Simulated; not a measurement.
# Structural relaxation of random alloy of the monoclinic HfO2-TiO2 line, x = 0.3125 (96 atoms), part 2 of 4

How does random alloy of the monoclinic HfO2-TiO2 line, x = 0.3125 (96 atoms) relax, and what do bonds, charges and levels look like afterwards?

Kohn-Sham DFT, PBE, PAW (set soft_2), plane waves.

The cell: 22 Hf, 64 O and 10 Ti. The host structure and its lattice constant were typed by rule, without a check against the phase diagram. The levels lack spin–orbit coupling.

So far. Step 2 (Single point at the start): Neighbours are counted within 2.82 Å (O-Hf), 2.64 Å (O-Ti).

### 3. Cell and atoms relaxed

Cell and atoms are freed together, to release stress as well as forces.

The input, input.yaml:

```yaml
crystal:
  lattice:
    - [10.11912, 0.0, 0.0]
    - [0.0, 10.21755, 0.0]
    - [-1.74665, 0.0, 10.32681]
  atoms:
    [... the 96 atom lines of step 2 ...]
kpoints:
  mp_grid: { grid: [2, 2, 2] }
hamiltonian:
  xc: pbe
scf:
  occupations: { method: fermi_dirac, width: 0.025 }
output:
  forces: true
relax:
  f_tol: 0.04
  max_steps: 150
  cell: {}
```

The run is started by

```sh
$ dft run input.yaml --threads 6 --pin off --max-ram 102400MiB --backend cuda --events-out ev --progress --plain --runs-dir out
```

Numbers of over 12 decimals in the logs are rounded to 6 here.

What it wrote:

```text
[...]
GPU FFT provider: cuFFT
GPU libraries: cuBLAS 13.8.2, cuFFT 12.4.0, cuSOLVER 12.3.4
Crystal: 96 atoms, lattice volume = 1067.716 Å³
Basis set: ecut = 420 eV, 20835 PW (Γ), exchange–correlation on 144×144×144 points (8 copies of the dense FFT grid, shifted against one another)
Bands: 646, of which v1, the nominal top of the filled ones, is band 538 counted from 1 (537 counted from 0)
Symmetry: 1 space group operations
[...]
k-points: 8
[...]
GPU buffer pool allocated for 373248 grid points (all kernels)
[...]
SCF iter   1: F=—  HF=-407336.011900 eV  |F-HF|=—  |Δ(HF+E_count)|=         —  Δρ=5.00e-3  dr2=3.35e-1  ethr=1.77e-3  ⟨swp⟩=5.0  Hψ=15625  notcnv=0  defer=584
[...]
SCF iter  12: F=-407335.975706 eV  HF=-407335.975706 eV  |F-HF|=9.26e-9  |Δ(HF+E_count)|=  4.66e-10  Δρ=1.23e-6  dr2=1.86e-8  ethr=9.29e-12  ⟨swp⟩=3.0  Hψ=13800  notcnv=0
SCF 1 converged in 12 iterations: F = -407335.975706 eV  dr2 = 1.86e-8
[...]
relax step   1: F+E_penalty+E_count = -407335.97570571 eV  Δ(F+E_penalty+E_count) = +0.000e0 eV  max|allowed force component| = 2.311e0 eV/Å  Δτ_max = 0.0000 Å  P = +4.162 GPa  Ω = 1067.716 Å³  (12 SCF iters, dr2 threshold 1.00e-7 eV, accepted)
[... from here on, the SCF cycles and remarks between the steps are left out ...]
relax step   2: F+E_penalty+E_count = -407339.24082951 eV  Δ(F+E_penalty+E_count) = -3.265e0 eV  max|allowed force component| = 9.138e-1 eV/Å  Δτ_max = 0.1630 Å  P = -2.139 GPa  Ω = 1083.287 Å³  energy of the carried Pulay correction = -7.547e-2 eV  (9 SCF iters, dr2 threshold 9.60e-6 eV, accepted)
relax step   3: F+E_penalty+E_count = -407339.99885259 eV  Δ(F+E_penalty+E_count) = -7.580e-1 eV  max|allowed force component| = 2.067e0 eV/Å  Δτ_max = 0.2000 Å  P = +1.856 GPa  Ω = 1073.545 Å³  energy of the carried Pulay correction = -2.838e-2 eV  (9 SCF iters, dr2 threshold 9.60e-6 eV, accepted)
relax step   4: F+E_penalty+E_count = -407340.17639218 eV  Δ(F+E_penalty+E_count) = -1.775e-1 eV  max|allowed force component| = 7.572e-1 eV/Å  Δτ_max = 0.2000 Å  P = -1.317 GPa  Ω = 1095.723 Å³  energy of the carried Pulay correction = -1.350e-1 eV  (9 SCF iters, dr2 threshold 9.60e-6 eV, accepted)
relax step   5: F+E_penalty+E_count = -407340.44482413 eV  Δ(F+E_penalty+E_count) = -2.684e-1 eV  max|allowed force component| = 1.003e-1 eV/Å  Δτ_max = 0.0877 Å  P = +0.003 GPa  Ω = 1085.574 Å³  energy of the carried Pulay correction = -8.646e-2 eV  (8 SCF iters, dr2 threshold 9.60e-6 eV, accepted)
relax step   6: F+E_penalty+E_count = -407340.44874646 eV  Δ(F+E_penalty+E_count) = -3.922e-3 eV  max|allowed force component| = 5.356e-2 eV/Å  Δτ_max = 0.0353 Å  P = -0.041 GPa  Ω = 1086.557 Å³  energy of the carried Pulay correction = -9.118e-2 eV  (8 SCF iters, dr2 threshold 6.29e-7 eV, accepted)
relax step   7: F+E_penalty+E_count = -407340.45114022 eV  Δ(F+E_penalty+E_count) = -2.394e-3 eV  max|allowed force component| = 2.890e-2 eV/Å  Δτ_max = 0.0245 Å  P = +0.008 GPa  Ω = 1086.261 Å³  energy of the carried Pulay correction = -8.976e-2 eV  (8 SCF iters, dr2 threshold 1.79e-7 eV, accepted)
relax step   8: F+E_penalty+E_count = -407340.55409252 eV  Δ(F+E_penalty+E_count) = -1.030e-1 eV  max|allowed force component| = 2.878e-2 eV/Å  Δτ_max = 0.0000 Å  P = +0.167 GPa  Ω = 1086.261 Å³  stress off target by 2.38e-1 GPa  SCF on the basis re-selected at this cell (its energy is not comparable with the rows above)  (8 SCF iters)
relax step   9: F+E_penalty+E_count = -407340.55009934 eV  Δ(F+E_penalty+E_count) = +3.993e-3 eV  max|allowed force component| = 1.080e-2 eV/Å  Δτ_max = 0.0219 Å  P = +0.006 GPa  Ω = 1087.434 Å³  energy of the carried Pulay correction = -5.617e-3 eV  (8 SCF iters, dr2 threshold 1.42e-7 eV, accepted)
relax step  10: F+E_penalty+E_count = -407340.55577316 eV  Δ(F+E_penalty+E_count) = -5.674e-3 eV  max|allowed force component| = 1.077e-2 eV/Å  Δτ_max = 0.0000 Å  P = +0.010 GPa  Ω = 1087.434 Å³  stress off target by 2.97e-2 GPa  SCF on the basis re-selected at this cell (its energy is not comparable with the rows above)  (6 SCF iters)
[...]
SCF converged after 6 iterations
Free energy (F): -407340.555773 eV
[...]
Internal energy: -407340.555773 eV  (E = F + TS)
E sigma→0 (E₀):  -407340.555773 eV
Fermi energy:    13.780857 eV
[...]
--- Forces (eV/Å), atoms counted from 1 ---
  atom   1  Hf    -0.00357899     0.00080019     0.00002173
  atom   2  Hf    -0.00135184    -0.00488759    -0.00676175
  atom   3  Hf    -0.00355851     0.00672203    -0.00014004
  atom   4  Hf     0.00325292    -0.00021702     0.00474963
  atom   5  O     -0.00118889    -0.00389244    -0.00256733
  atom   6  O      0.00388198    -0.00037922     0.00446017
  atom   7  O      0.00457105    -0.00103597     0.00035637
  atom   8  O     -0.00358489    -0.00238194    -0.00333145
  atom   9  O      0.00157603     0.00140825    -0.00218468
  atom  10  O      0.00297906    -0.00183487    -0.00077813
  atom  11  O      0.00210356    -0.00040319     0.00271939
  atom  12  O      0.00210604     0.00283193    -0.00066386
  atom  13  Ti     0.00638215     0.00041212     0.00012611
  atom  14  Ti    -0.00575462    -0.00641904     0.00319824
[...]
atom  95  O      0.00030743    -0.00052629     0.00162312
  atom  96  O     -0.00212122     0.00010765     0.00017683
  max |Σ_I F_I| component: 1.96e-5 eV/Å
--- Stress (GPa, compression-positive) ---
        0.006066       0.002397      -0.002560
        0.002397       0.000884       0.012769
       -0.002560       0.012769       0.023935
  P = ⅓ Tr σ = 0.0103 GPa (0.103 kbar)
--- Band table (eV; the first three rows and the last of 8) ---
[...]
--- Relaxed structure (8 steps of the walk, 8 accepted, 2 SCFs on fresh bases) ---
  F+E_penalty+E_count = -407340.55577316 eV   max|allowed force component| = 1.077e-2 eV/Å   (the final SCF, on the basis selected at the relaxed cell)
  cell:  # Å, volume = 1087.4340 Å³
    - [10.157367, 0.00494391, -0.035272]
    - [0.004992, 10.253192, 0.024296]
    - [-1.789248, 0.023703, 10.447768]
  atoms:
    - { symbol: Hf, position: [0.137707, 0.018724, 0.107414] }
    - { symbol: Hf, position: [0.361035, 0.269536, 0.143169] }
    - { symbol: Hf, position: [0.361122, 0.478195, 0.397799] }
    - { symbol: Hf, position: [0.145185, 0.224717, 0.364043] }
[...]
- { symbol: O, position: [0.726458, 0.875612, 0.976747] }
```

It took 49 s on 1 × NVIDIA H100 80GB HBM3 with 6 threads of AMD EPYC 7R13 (Zen 3), shared host; peak memory 1.5 GiB; 2.1 min of CPU time.

That memory is the host's; the program planned up to 17.8 GiB on the GPU.

The program notes that the band table was not solved further than the SCF left it.

Step by step:

| step | energy less that of the first step (eV) | largest force component (eV/Å) | pressure (GPa) | volume (Å³) |
| --- | --- | --- | --- | --- |
| 1 | 0.0000 | 2.3114 | 4.16 | 1067.72 |
| 2 | -3.2651 | 0.9138 | -2.14 | 1083.29 |
| 3 | -4.0231 | 2.0673 | 1.86 | 1073.55 |
| 4 | -4.2007 | 0.7572 | -1.32 | 1095.72 |
| 5 | -4.4691 | 0.1003 | 0.00 | 1085.57 |
| 6 | -4.4730 | 0.0536 | -0.04 | 1086.56 |
| 7 | -4.4754 | 0.0289 | 0.01 | 1086.26 |
| 8* | -4.5784 | 0.0288 | 0.17 | 1086.26 |
| 9 | -4.5744 | 0.0108 | 0.01 | 1087.43 |
| 10* | -4.5801 | 0.0108 | 0.01 | 1087.43 |

Relaxation steps marked * repeat the geometry before them on a plane-wave basis chosen anew for their cell, so energy and pressure can jump there.

```
     cell as run  before   after  change
           a (Å)  10.119  10.157  +0.4 %
           b (Å)  10.218  10.253  +0.3 %
           c (Å)  10.473  10.600  +1.2 %
           α (°)   90.00   89.74  -0.3 %
           β (°)   99.60   99.92  +0.3 %
           γ (°)   90.00   89.94  -0.1 %
volume (Å³/atom)   11.12   11.33  +1.8 %
```

The atoms that moved most (Å, as changes of fractional coordinates times the final cell):

```csv
atom,dx,dy,dz,length
O22,-0.080,0.110,0.251,0.285
O11,0.064,-0.084,0.183,0.211
Ti14,-0.140,0.156,0.014,0.210
Ti27,0.147,-0.145,-0.004,0.207
O36,0.175,0.085,-0.064,0.205
O45,0.042,0.041,-0.184,0.193
O84,0.061,-0.124,-0.131,0.191
Ti15,0.027,-0.145,-0.104,0.180
```

The relaxation changed the energy by -47.7 meV/atom, and atoms moved by 0.12 Å r.m.s., 0.28 Å at most.

### 4. Structure statistics after relaxation

Bonds before and after, by the cutoffs listed below:

```csv
pair,bonds before,bonds after,mean before (Å),mean after (Å),spread before (Å),spread after (Å)
O-Hf,154,154,2.119,2.153,0.079,0.088
O-Ti,70,70,2.121,2.093,0.080,0.174
```

Density 8.29 g/cm³, 11.33 Å³ an atom.

g(r), total and by pair (bins of 0.2 Å):

```csv
r (Å),total,O-O,O-Hf,O-Ti,Hf-Hf,Hf-Ti,Ti-Ti
1.80,0.24,0.00,0.00,1.75,0.00,0.00,0.00
2.00,1.90,0.00,3.35,6.29,0.00,0.00,0.00
2.20,2.25,0.00,6.41,2.09,0.00,0.00,0.00
2.40,0.53,0.66,0.51,0.60,0.00,0.00,0.00
2.60,1.23,2.69,0.00,0.30,0.00,0.00,0.00
2.80,1.10,2.48,0.00,0.00,0.00,0.00,0.00
3.00,0.81,1.82,0.00,0.00,0.00,0.00,0.00
3.20,0.36,0.55,0.00,0.00,0.50,1.11,3.38
3.40,0.94,0.64,0.03,0.00,6.57,5.17,5.17
3.60,0.96,0.64,1.24,1.11,1.28,1.25,1.31
3.80,1.25,0.99,1.27,1.88,1.32,1.33,2.42
4.00,1.32,1.32,1.34,0.93,2.35,1.46,0.00
4.20,1.09,0.86,1.37,1.87,0.00,0.23,1.97
4.40,1.15,0.67,1.97,1.50,0.09,0.50,0.88
4.60,0.93,0.63,1.34,1.45,0.60,0.09,0.00
4.80,0.85,0.60,1.35,1.23,0.00,0.00,0.00
5.00,0.73,0.92,0.44,0.55,0.91,1.25,0.35
5.20,1.04,1.44,0.56,0.42,1.53,1.59,1.64
5.40,1.29,1.79,0.95,1.06,0.38,0.82,0.00
5.60,0.88,0.94,0.87,0.76,0.22,1.30,1.08
5.80,1.08,0.92,1.02,0.99,2.29,1.82,0.78
6.00,0.71,0.80,0.70,0.75,0.30,0.38,0.00
6.20,1.06,1.46,0.61,0.70,1.16,1.38,0.67
6.40,1.13,1.02,1.24,0.99,1.43,1.45,1.90
6.60,0.94,0.68,1.00,1.23,1.41,1.67,0.39
6.80,1.11,0.77,1.54,1.54,0.73,0.73,0.75
7.00,0.61,0.50,0.84,0.81,0.00,0.32,0.18
7.20,1.23,1.25,1.03,1.10,1.79,1.78,1.99
```

Bonds by pair of elements; cutoffs follow the first minimum of g(r), held within bounds set by covalent radii, and pairs that aren't listed don't count as bonded:

```csv
pair A-B,cutoff (Å),bonds,mean length (Å),spread (Å),shortest (Å),B about A,A about B
O-Hf,2.82,154,2.15,0.088,2.01,2.41,7
O-Ti,2.98,70,2.09,0.174,1.82,1.09,7
```

How many atoms have how many bonded neighbours:

| element | mean | 3 | 4 | 7 |
| --- | --- | --- | --- | --- |
| Hf | 7 | 0 | 0 | 22 |
| O | 3.5 | 32 | 32 | 0 |
| Ti | 7 | 0 | 0 | 10 |

Bond angles (no mean is given where the spread exceeds 20°):

| angle | count | mean (°) | spread (°) |
| --- | --- | --- | --- |
| O-Hf-O | 462 | - | - |
| O-Ti-O | 210 | - | - |
| Hf-O-Hf | 142 | 112 | 14.7 |
| Hf-O-Ti | 112 | 113 | 15.4 |
| Ti-O-Ti | 34 | 114 | 15.7 |

Bond length by coordination (bonds to H left out):

```csv
element,coordination,atoms,mean bond length (Å)
O,3,32,2.06
O,4,32,2.19
```

For some of the pairs, g(r) has its first main peak near 2.60 Å (O-O), 2.14 Å (O-Hf), 2.01 Å (O-Ti), 3.43 Å (Hf-Hf) and 3.36 Å (Hf-Ti). With the cutoffs above, all Hf atoms have 7, 50 % of O atoms have 3 and as many 4 and all Ti atoms have 7 bonded neighbours.

(Part 2 of 4 ends here.)

[Logs are printed without paths, hosts, clocks, repeated set-up lines and the standing remarks that a program may print on its own settings, such as how far it seeks lower states.]

[Hosts, paths, dates, database ids (printed as entryN), source tags and the programs' standing remarks are cut or masked in the printed files.]
